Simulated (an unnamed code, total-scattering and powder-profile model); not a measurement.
# Reading a pair distribution function

The sample is crystalline Cd2Mo. Simulated PDF in the usual small-box form: Gaussian pair peaks weighted by bi bj/⟨b⟩² (atomic numbers for X-rays), the baseline −4πρ₀r, resolution damping and a Fourier cut at Qmax. Settings: X-ray weights (bi = Z), Uiso Cd 0.0059, Mo 0.006 Å², Qmax 20 Å⁻¹, Qdamp 0.06 Å⁻¹, Qbroad 0.017 Å⁻¹, δ₂ 1 Å², r up to 20.0 Å.

r in Å, G in Å⁻²: 0.90 -0.6, 1.00 -0.7, 1.10 -0.7, 1.20 -0.8, 1.30 -0.9, 1.40 -1.0, 1.50 -1.0, 1.60 -1.1, 1.70 -1.2, 1.80 -1.2, 1.90 -1.3, 2.00 -1.4, 2.10 -1.4, 2.20 -1.5, 2.30 -1.5, 2.40 -1.6, 2.50 -0.5, 2.60 2.6, 2.70 4.3, 2.80 1.8, 2.90 -1.1, 3.00 1.4, 3.10 6.3, 3.20 6.7, 3.30 2.5, 3.40 -1.1, 3.50 -2.2, 3.60 -2.3, 3.70 -2.5, 3.80 -2.6, 3.90 -2.5, 4.00 -2.7, 4.10 -2.9, 4.20 -2.7, 4.30 -2.8, 4.40 -2.7, 4.50 -0.4, 4.60 2.9, 4.70 3.5, 4.80 3.0, 4.90 3.9, 5.00 3.0, 5.10 -0.7, 5.20 -1.0, 5.30 3.0, 5.40 4.0, 5.50 0.4, 5.60 -2.8, 5.70 -3.6, 5.80 -2.9, 5.90 -0.7, 6.00 1.5, 6.10 2.2, 6.20 2.1, 6.30 1.3, 6.40 -1.5, 6.50 -3.9, 6.60 -4.1, 6.70 -4.1, 6.80 -4.4, 6.90 -2.9, 7.00 1.0, 7.10 5.5, 7.20 8.6, 7.30 7.5, 7.40 2.7, 7.50 -1.0, 7.60 -2.0, 7.70 -3.0, 7.80 -4.0, 7.90 -2.9, 8.00 0.5, 8.10 4.0, 8.20 5.1, 8.30 2.2, 8.40 -2.3, 8.50 -4.7, 8.60 -5.0, 8.70 -4.7, 8.80 -3.2, 8.90 -0.3, 9.00 1.4, 9.10 1.5, 9.20 2.3, 9.30 2.8, 9.40 0.5, 9.50 -1.7, 9.60 1.4, 9.70 6.9, 9.80 7.3, 9.90 2.3, 10.00 -2.8, 10.10 -5.1, 10.20 -5.0, 10.30 -2.1, 10.40 1.2, 10.50 1.8, 10.60 0.1, 10.70 -1.4, 10.80 -2.7, 10.90 -3.4, 11.00 -0.9, 11.10 3.1, 11.20 3.7, 11.30 -0.1, 11.40 -4.3, 11.50 -5.0, 11.60 -1.3, 11.70 3.8, 11.80 5.9

Q: Which pairs make the first peaks, at what distances and how many?

| maximum (Å) | G (Å⁻²) | heaviest pairs near it |
| --- | --- | --- |
| 2.69 | 4.4 | Cd–Cd 2.687 Å, 6 per Cd on average |
| 3.15 | 7.3 | Cd–Mo 3.150 Å, 6 per Cd on average |

Weights bi bj/⟨b⟩² an atom pair: Cd–Cd 1.09, Cd–Mo 0.95, Mo–Mo 0.83.

Some elements scatter nearly alike (Cd and Mo), so their split among the neighbours comes from the model, not from G(r).

Below the shortest distance G follows −4πρ₀r with ρ₀ = 0.0547 Å⁻³, a slope of -0.687 Å⁻³. The cut at Qmax adds ripples of period 2π/Qmax = 0.31 Å.

The structure:

Space group Fd-3m (no. 227, origin choice 1), a = 7.5990 Å.

```csv
site,atom,x,y,z
16c,Cd,3/8,1/8,3/8
8b,Mo,1/4,3/4,1/4
```

The structure is made up (other elements in a known structure type) and was relaxed with DFT (r2SCAN) in that symmetry; it need not be stable.

Run time: 13 s on 4 threads of Intel Xeon Platinum 8581C at 2.30GHz (Emerald Rapids), shared host (unnamed code, cell relaxation, r2SCAN, Cd2Mo, 6 atoms, k-mesh 6×6×6, cutoff 500 eV).

[Logs are printed without paths, hosts, clocks, repeated set-up lines and the standing remarks that a program may print on its own settings, such as how far it seeks lower states.]

[A formula made up here can match a known compound.]
